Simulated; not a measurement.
# Simulated STM of Ag(110)-(1x2)-P, shortbridge site, part 2 of 2

What would an STM show on Ag(110)-(1x2)-P, shortbridge site at several biases?

Plane-wave DFT, PBE, built-in PAW (the session's first sound run).

So far, work function, upper face (eV): step 2 (relaxation) 5.23.

### 3. Band densities for the images (continued)

Band density in the ca plane at fractional y = 0.500, with atoms of Ag and P within 0.2 Å of it.

Values in units of 1e-2 Å⁻³, 12 rows by 16 columns, each cell a mean:
```
0.2 0.2 0.2 0.2 0.1 0.1 0.2 0.2 1.3 1.5 0.4 0.0 0.0 0.0 0.0 0.0
0.2 0.2 0.2 0.2 0.1 0.2 0.2 0.1 0.7 1.0 0.2 0.0 0.0 0.0 0.0 0.0
0.1 0.2 0.6 0.2 0.1 0.6 0.2 0.1 0.1 0.2 0.1 0.0 0.0 0.0 0.0 0.0
0.1 0.2 0.4 0.1 0.1 0.4 0.2 0.1 0.0 0.0 0.0 0.0 0.0 0.0 0.0 0.0
0.2 0.2 0.2 0.1 0.1 0.2 0.2 0.1 0.0 0.0 0.0 0.0 0.0 0.0 0.0 0.0
0.2 0.2 0.1 0.1 0.1 0.1 0.1 0.2 0.1 0.0 0.0 0.0 0.0 0.0 0.0 0.0
0.2 0.2 0.1 0.1 0.1 0.1 0.1 0.2 0.1 0.0 0.0 0.0 0.0 0.0 0.0 0.0
0.1 0.2 0.2 0.1 0.1 0.2 0.2 0.1 0.0 0.0 0.0 0.0 0.0 0.0 0.0 0.0
0.1 0.2 0.6 0.2 0.1 0.6 0.2 0.1 0.0 0.0 0.0 0.0 0.0 0.0 0.0 0.0
0.1 0.2 0.4 0.2 0.1 0.4 0.2 0.1 0.2 0.3 0.1 0.0 0.0 0.0 0.0 0.0
0.2 0.2 0.2 0.2 0.1 0.1 0.1 0.1 1.0 1.4 0.3 0.0 0.0 0.0 0.0 0.0
0.2 0.2 0.2 0.2 0.2 0.1 0.2 0.2 1.3 1.2 0.5 0.0 0.0 0.0 0.0 0.0
```
Columns run along c (16.0 Å, from fractional 0.30 to 0.94 of the cell), rows up along a (8.2 Å). Atoms in or near the plane, at fractional coordinates: Ag at (0.40, 0.25), Ag at (0.40, 0.75), Ag at (0.52, 0.25), Ag at (0.52, 0.75), P at (0.66, 0.00).

Band density in the ca plane at fractional y = 0.500, with atoms of Ag and P within 0.2 Å of it.

Ten steps, logarithmic in the rise over the least value, from '0' (0.00 × 1e-2 Å⁻³) to '9' (9.42 × 1e-2 Å⁻³), each cell a mean:
```
44444333343333334444468988886421000000000000
34444433443333334444457999986421000000000000
33444444444333334443346889875321000000000000
33444445444333455443335677654210000000000000
23344467644333677543333445432110000000000000
23344478633334787443322233221100000000000000
23444456533334666443322111110000000000000000
33444444433334444444332111000000000000000000
34444433333333333444433210000000000000000000
44444433333333333444443210000000000000000000
44444332233332223344443211000000000000000000
44444332333333233344443210000000000000000000
34444433333333333444443210000000000000000000
34444444333333444444432210000000000000000000
33444444443334555443322111100000000000000000
23344477533334676443322222211000000000000000
23344478634333687543323344332100000000000000
23444456544333566543334566543210000000000000
33444444444333444443345788764310000000000000
34444444443333334443457899976421000000000000
44444433443333334444457999986421000000000000
44444333343333334554468876886431000000000000
```
Columns run along c (16.0 Å, from fractional 0.30 to 0.94 of the cell), rows up along a (8.2 Å). Atoms in or near the plane, at fractional coordinates: Ag at (0.40, 0.25), Ag at (0.40, 0.75), Ag at (0.52, 0.25), Ag at (0.52, 0.75), P at (0.66, 0.00).

Band density in the ca plane at fractional y = 0.500, with atoms of Ag and P within 0.2 Å of it.

Ten steps, logarithmic in the rise over the least value, from '0' (0.00 Å⁻³) to '9' (0.17 Å⁻³), each cell a mean:
```
44554443333333444555568988987531000000000000
34444444444334444554567999986421000000000000
34444444444444444444456789875321000000000000
33444455544444565543345677654210000000000000
23344477644434687543333445432110000000000000
23344478644434787443322233221100000000000000
33444466544444676444332211110000000000000000
34444444444444444444432211000000000000000000
34444444444444444444443211000000000000000000
44544433344443333445544321000000000000000000
44544433344443333445544321000000000000000000
44544433344443333445544321000000000000000000
44444433444444444444443211000000000000000000
34444444444444444444433211000000000000000000
33444455544444555444332211100000000000000000
23344477644435787443322222211000000000000000
23344478644434787543323344332100000000000000
23444466544444576543334566543210000000000000
33444444444444444444446788765321000000000000
34444444444444444444457899986421000000000000
44554443343333444555568999987531000000000000
44554433333333345555568976887531000000000000
```
Columns run along c (16.0 Å, from fractional 0.30 to 0.94 of the cell), rows up along a (8.2 Å). Atoms in or near the plane, at fractional coordinates: Ag at (0.40, 0.25), Ag at (0.40, 0.75), Ag at (0.52, 0.25), Ag at (0.52, 0.75), P at (0.66, 0.00).

By hand: a state at energy E under a flat barrier decays with κ = 0.512 √(barrier in eV) Å⁻¹. For the window at +0.1 V the mean barrier is 5.22 − (+0.05) = 5.17 eV, so κ = 1.17 Å⁻¹ for states at the zone centre; the fit gives 1.32 Å⁻¹. It is larger, as for states with momentum along the surface, which decay faster.

Over the biases and setpoints the corrugation runs from 1.6 to 2.3 Å.

### 4. Another functional: hamiltonian.xc = "lda"

This step: plane-wave DFT, LDA, built-in PAW; Tersoff-Hamann images, but for the change named below.

The geometry is kept and the functional is LDA; other changes against the main runs: but for the change named below files.

File input.yaml:

```yaml
crystal:
  lattice:
    - [8.18, 0.0, 0.0]
    - [0.0, 2.8920667351, 0.0]
    - [0.0, 0.0, 24.9086106999]
  atoms:
    - { symbol: Ag, position: [0.0, 0.0, 0.3412474546] }
    - { symbol: Ag, position: [0.5, 0.0, 0.3412474546] }
    - { symbol: Ag, position: [0.25, 0.5, 0.3993010083] }
    - { symbol: Ag, position: [0.75, 0.5, 0.3993010083] }
    - { symbol: Ag, position: [0.0, 0.0, 0.4607985528] }
    - { symbol: Ag, position: [0.5, 0.0, 0.4596071679] }
    - { symbol: Ag, position: [0.2500919562, 0.5, 0.5195871274] }
    - { symbol: Ag, position: [0.7499080438, 0.5, 0.5195871274] }
    - { symbol: Ag, position: [0.0, 0.0, 0.5795329991] }
    - { symbol: Ag, position: [0.5, 0.0, 0.5763200695] }
    - { symbol: P, position: [0.0, 0.5, 0.6599193889] }
kpoints:
  mp_grid: { grid: [8, 20, 1] }
hamiltonian:
  xc: lda
scf:
  occupations: { method: fermi_dirac, width: 0.05 }
  convergence: { dr2_threshold: 1.0e-09 }
  n_extra_bands: 23
efield:
  axis: 3
  dipole_correction: true
  ramp_position: 0.97
  ramp_width: 0.06
output:
  band_densities: [{ e_range: [-0.5, 0] }, { e_range: [0, 0.5] }]
  write_potential: true
  write_density: true
  volumetric_format: npy
```

On the command line:

```sh
dft run input.yaml --threads 4 --pin off --max-ram 12288MiB --backend cpu --events-out ev --progress --plain --runs-dir out
```

Elapsed: 97 s, on 4 threads of Intel Xeon Platinum 8375C at 2.90GHz (Ice Lake), shared host; peak memory 4.3 GiB; 6.4 min of CPU time.

Numbers from this step:

```
energy at zero smearing        : -75301.7596 eV
work function, upper face      : 5.430 eV
work function, lower face      : 4.598 eV
dipole along the normal        : -0.1087 e·Å
decay constant at -0.5 V       : 1.341 Å⁻¹
decay constant at +0.5 V       : 1.331 Å⁻¹
step between the vacuum levels : 0.8317 eV
```

Tip height over the top atom over a1 and a2. Constant current at the density 8.854e-06 e/Å^3, sample bias -0.5 V.

Ten even steps from '_' (1.96 Å) to '@' (3.87 Å):
```
@@@@@@@@@@%%%%##**++==--::..______..::--==++**##%%%%@@@@@@@@
@@@@@@@@@@%%%%##**++==--::..______..::--==++**##%%%%@@@@@@@@
@@@@@@@@@@%%%%##**++==--::..______..::--==++**##%%%%@@@@@@@@
@@@@@@@@@@%%%%##**++==--::..______..::--==++**##%%%%@@@@@@@@
@@@@@@@@@@%%%%##****++--::..______..::--++****##%%%%@@@@@@@@
@@@@@@@@@@%%%%##****++--::..______..::--++****##%%%%@@@@@@@@
@@@@@@@@@@%%%%####**++--::..______..::--++**####%%%%@@@@@@@@
@@@@@@@@@@%%%%####**++--::..______..::--++**####%%%%@@@@@@@@
@@@@@@@@@@%%%%####**++--::..______..::--++**####%%%%@@@@@@@@
@@@@@@@@@@%%%%####**++--::..______..::--++**####%%%%@@@@@@@@
@@@@@@@@@@%%%%####**++--::..______..::--++**####%%%%@@@@@@@@
@@@@@@@@@@%%%%####**++--::..______..::--++**####%%%%@@@@@@@@
@@@@@@@@@@%%%%####**++--::..______..::--++**####%%%%@@@@@@@@
@@@@@@@@@@%%%%##****++--::..______..::--++****##%%%%@@@@@@@@
@@@@@@@@@@%%%%##****++--::..______..::--++****##%%%%@@@@@@@@
@@@@@@@@@@%%%%##**++==--::..______..::--==++**##%%%%@@@@@@@@
@@@@@@@@@@%%%%##**++==--::..______..::--==++**##%%%%@@@@@@@@
@@@@@@@@@@%%%%##**++==--::..______..::--==++**##%%%%@@@@@@@@
@@@@@@@@@@%%%%##**++==--::..______..::--==++**##%%%%@@@@@@@@
@@@@@@@@@@%%%%##**++==--::..______..::--==++**##%%%%@@@@@@@@
```
Columns: a1 from 0 to 0.967; rows upwards: a2 from 0 to 0.95.

Tip height over the top atom over a1 and a2. Constant current at the density 8.734e-06 e/Å^3, sample bias +0.5 V.

Ten even steps from '0' (1.80 Å) to '9' (3.86 Å):
```
999998876653210001235667889999
999998877653210001235677889999
999998877654210001245677889999
999998877654210001245677889999
999998877654210001245677889999
999998887654310001345678889999
999999887654310001345678899999
999999887654310001345678899999
999999887654321012345678899999
999999887654321012345678899999
999999887654321012345678899999
999999887654310001345678899999
999999887654310001345678899999
999998887654310001345678889999
999998877654210001245677889999
999998877654210001245677889999
999998877654210001245677889999
999998877653210001235677889999
999998876653210001235667889999
999998876653200000235667889999
```
Columns: a1 from 0 to 0.967; rows upwards: a2 from 0 to 0.95.

The work function comes to 5.43 eV, +0.21 eV from the first level.

### 5. Another functional: hamiltonian.xc = "r2scan"

This step: plane-wave DFT, r2SCAN, built-in PAW; Tersoff-Hamann images, but for the change named below.

The geometry is kept and the functional is r2SCAN; other changes against the main runs: but for the change named below files and cutoff 420 → 500.

Changes to input.yaml since step 4:

```diff
@@ -20,3 +20,3 @@
 hamiltonian:
-  xc: lda
+  xc: r2scan
 scf:
```

It took 4.9 min on 4 threads; peak memory 6.2 GiB; 19 min of CPU time.

This step gave:

```
energy at zero smearing        : -76794.1308 eV
work function, upper face      : 5.356 eV
work function, lower face      : 4.126 eV
dipole along the normal        : -0.1608 e·Å
decay constant at -0.5 V       : 1.353 Å⁻¹
decay constant at +0.5 V       : 1.336 Å⁻¹
step between the vacuum levels : 1.230 eV
```

Tip height over the top atom over a1 and a2. Constant current at the density 7.224e-06 e/Å^3, sample bias -0.5 V.

Ten even steps from '_' (1.92 Å) to '@' (3.86 Å):
```
@@@@@@@@@@%%%%##**++==--::..______..::--==++**##%%%%@@@@@@@@
@@@@@@@@@@%%%%##**++==--::..______..::--==++**##%%%%@@@@@@@@
@@@@@@@@@@%%%%##**++==--::..______..::--==++**##%%%%@@@@@@@@
@@@@@@@@@@%%%%##****==--::..______..::--==****##%%%%@@@@@@@@
@@@@@@@@@@%%%%##****++--::..______..::--++****##%%%%@@@@@@@@
@@@@@@@@@@%%%%##****++--::..______..::--++****##%%%%@@@@@@@@
@@@@@@@@@@%%%%####**++--::..______..::--++**####%%%%@@@@@@@@
@@@@@@@@@@%%%%####**++--::..______..::--++**####%%%%@@@@@@@@
@@@@@@@@@@%%%%####**++==::..______..::==++**####%%%%@@@@@@@@
@@@@@@@@@@%%%%####**++==::..______..::==++**####%%%%@@@@@@@@
@@@@@@@@@@%%%%####**++==::..______..::==++**####%%%%@@@@@@@@
@@@@@@@@@@%%%%####**++==::..______..::==++**####%%%%@@@@@@@@
@@@@@@@@@@%%%%####**++==::..______..::==++**####%%%%@@@@@@@@
@@@@@@@@@@%%%%####**++==::..______..::==++**####%%%%@@@@@@@@
@@@@@@@@@@%%%%####**++==::..______..::==++**####%%%%@@@@@@@@
@@@@@@@@@@%%%%####**++--::..______..::--++**####%%%%@@@@@@@@
@@@@@@@@@@%%%%####**++--::..______..::--++**####%%%%@@@@@@@@
@@@@@@@@@@%%%%##****++--::..______..::--++****##%%%%@@@@@@@@
@@@@@@@@@@%%%%##****++--::..______..::--++****##%%%%@@@@@@@@
@@@@@@@@@@%%%%##****==--::..______..::--==****##%%%%@@@@@@@@
@@@@@@@@@@%%%%##**++==--::..______..::--==++**##%%%%@@@@@@@@
@@@@@@@@@@%%%%##**++==--::..______..::--==++**##%%%%@@@@@@@@
@@@@@@@@@@%%%%##**++==--::..______..::--==++**##%%%%@@@@@@@@
@@@@@@@@@@%%%%##**++==--::..______..::--==++**##%%%%@@@@@@@@
```
Columns: a1 from 0 to 0.967; rows upwards: a2 from 0 to 0.958.

Tip height over the top atom over a1 and a2. Constant current at the density 6.799e-06 e/Å^3, sample bias +0.5 V.

Ten even steps from '0' (1.86 Å) to '9' (3.87 Å):
```
999988876543200000234567888999
999988876543200000234567888999
999988876543210001234567888999
999998876653210001235667889999
999998877653210001235677889999
999998877654210001245677889999
999998877654210001245677889999
999998877654310001345677889999
999999887654310001345678899999
999999887654311011345678899999
999999887654321012345678899999
999999887654321012345678899999
999999887654321012345678899999
999999887654311011345678899999
999999887654310001345678899999
999998877654310001345677889999
999998877654210001245677889999
999998877654210001245677889999
999998877653210001235677889999
999998876653210001235667889999
999988876543210001234567888999
999988876543200000234567888999
999988876543200000234567888999
999988876543200000234567888999
```
Columns: a1 from 0 to 0.967; rows upwards: a2 from 0 to 0.958.

The work function comes to 5.36 eV, +0.13 eV from the first level.

### 6. Varying the input

This step: plane-wave DFT, PBE, built-in PAW; Tersoff-Hamann images.

A run with a changed input: it repeats the earlier run that gave the images with kpoints.mp_grid.grid from [8, 20, 1] to [2, 5, 1]; its output block differs too.

Changes to input.yaml since step 5:

```diff
@@ -18,5 +18,5 @@
 kpoints:
-  mp_grid: { grid: [8, 20, 1] }
+  mp_grid: { grid: [2, 5, 1] }
 hamiltonian:
-  xc: r2scan
+  xc: pbe
 scf:
```

Elapsed: 14 s, on 4 threads; peak memory 1.7 GiB.

```csv
quantity,this run,earlier run,difference
"work function, upper face (eV)",5.112,5.224,-0.11
"work function, lower face (eV)",4.225,4.189,0.036
dipole along the normal (e·Å),-0.1159,-0.1353,0.019
decay constant at -0.5 V (Å⁻¹),1.290,1.311,-0.021
"corrugation at -0.5 V, setpoint from 3.5 Å (Å)",1.969,1.911,0.058
decay constant at +0.5 V (Å⁻¹),1.310,1.302,0.0076
"corrugation at +0.5 V, setpoint from 3.5 Å (Å)",1.984,2.048,-0.064
```

What moves beyond 0.01 in its unit (for the dipole 0.5 % and 5e-5 e·Å, for corrugations under 0.1 Å a tenth of their size): dipole along the normal (+0.0193 e·Å), work function, upper face (-0.112 eV), corrugation at +0.5 V, setpoint from 3.5 Å (-0.0635 Å), corrugation at -0.5 V, setpoint from 3.5 Å (+0.0582 Å) and work function, lower face (+0.0358 eV), among others.

The change shows in the results, which are not taken further.

### 7. Varying the input

Another changed input: it repeats the earlier run that gave the images with scf.mixing.preconditioner to kerker_dos and basis.ecutrho_ratio to 12; its output block differs too.

Changes to input.yaml since step 6:

```diff
@@ -18,3 +18,3 @@
 kpoints:
-  mp_grid: { grid: [2, 5, 1] }
+  mp_grid: { grid: [8, 20, 1] }
 hamiltonian:
@@ -25,2 +25,3 @@
   n_extra_bands: 23
+  mixing: { preconditioner: kerker_dos }
 efield:
@@ -35 +36,3 @@
   volumetric_format: npy
+basis:
+  ecutrho_ratio: 12
```

It took 3.2 min on 4 threads; peak memory 4.8 GiB; 13 min of CPU time.

This step gave:

```
energy at zero smearing        : -76657.3958 eV
work function, upper face      : 5.224 eV
work function, lower face      : 4.189 eV
dipole along the normal        : -0.1353 e·Å
decay constant at -0.5 V       : 1.310 Å⁻¹
decay constant at +0.5 V       : 1.301 Å⁻¹
step between the vacuum levels : 1.035 eV
```

Tip height over the top atom over a1 and a2. Constant current at the density 9.403e-06 e/Å^3, sample bias -0.5 V.

Ten even steps from '0' (1.96 Å) to '9' (3.87 Å):
```
999987764310001346778999
999988764310001346788999
999988764310001346788999
999988765310001356788999
999988765310001356788999
999988765310001356788999
999988765320002356788999
999988765320002356788999
999988765320002356788999
999988765320002356788999
999988765320002356788999
999988765310001356788999
999988765310001356788999
999988765310001356788999
999988764310001346788999
999988764310001346788999
999987764310001346778999
999987764310001346778999
```
Columns: a1 from 0 to 0.958; rows upwards: a2 from 0 to 0.944.

Tip height over the top atom over a1 and a2. Constant current at the density 9.364e-06 e/Å^3, sample bias +0.5 V.

Ten even steps from '0' (1.82 Å) to '9' (3.87 Å):
```
999988764310001346788999
999988765310001356788999
999988765310001356788999
999988765320002356788999
999988765420002456788999
999998765421012456789999
999998765421012456789999
999998765421012456789999
999998765421012456789999
999998765421012456789999
999998765421012456789999
999998765421012456789999
999988765420002456788999
999988765320002356788999
999988765310001356788999
999988765310001356788999
999988764310001346788999
999988764310001346788999
```
Columns: a1 from 0 to 0.958; rows upwards: a2 from 0 to 0.944.

```csv
quantity,this run,earlier run,difference
"work function, upper face (eV)",5.224,5.224,1.0e-4
"work function, lower face (eV)",4.189,4.189,-9.5e-5
dipole along the normal (e·Å),-0.1353,-0.1353,-2.6e-5
decay constant at -0.5 V (Å⁻¹),1.310,1.311,-0.0011
"corrugation at -0.5 V, setpoint from 3.5 Å (Å)",1.913,1.911,0.0025
decay constant at +0.5 V (Å⁻¹),1.301,1.302,-0.0011
"corrugation at +0.5 V, setpoint from 3.5 Å (Å)",2.050,2.048,0.0022
```

Nothing in the table moves by 0.01 in its unit (for the dipole 0.5 % and 5e-5 e·Å). The run took 33 SCF cycles against 10.

### 8. What came out

```json
{
 "work function": "5.22 eV",
 "filled states, sample bias -0.1 V, setpoint the mean density at 3.5 Å": "corrugation 2.2 Å, highest over P",
 "filled states, sample bias -0.5 V, setpoint the mean density at 3.5 Å": "corrugation 1.9 Å, highest over P",
 "filled states, sample bias -1 V, setpoint the mean density at 3.5 Å": "corrugation 1.8 Å, highest over P",
 "empty states, sample bias +0.1 V, setpoint the mean density at 3.5 Å": "corrugation 2.3 Å, highest over P",
 "empty states, sample bias +0.5 V, setpoint the mean density at 3.5 Å": "corrugation 2.0 Å, highest over P",
 "empty states, sample bias +1 V, setpoint the mean density at 3.5 Å": "corrugation 1.6 Å, highest over P"
}
```

The bright spots lie over P in the filled states and over P in the empty states, with corrugations from 1.6 to 2.3 Å. Between 3 and 5 Å the density falls as exp(−2κz) with κ from 1.28 to 1.32 Å⁻¹, so the current drops by a factor of 13 to 14 per ångström. Windows of 0.1 eV or less hold few states of the mesh, so their images are sensitive to sampling. The Tersoff-Hamann model takes an s-wave tip and leaves out forces between tip and sample. The in-plane cell was held at the value typed in, not relaxed. Spin-orbit coupling is left out, which matters for the bands of elements this heavy.

[Logs are printed without paths, hosts, clocks, repeated set-up lines and the standing remarks that a program may print on its own settings, such as how far it seeks lower states.]

[Hosts, paths, dates, database ids (printed as entryN), source tags and the programs' standing remarks are cut or masked in the printed files.]
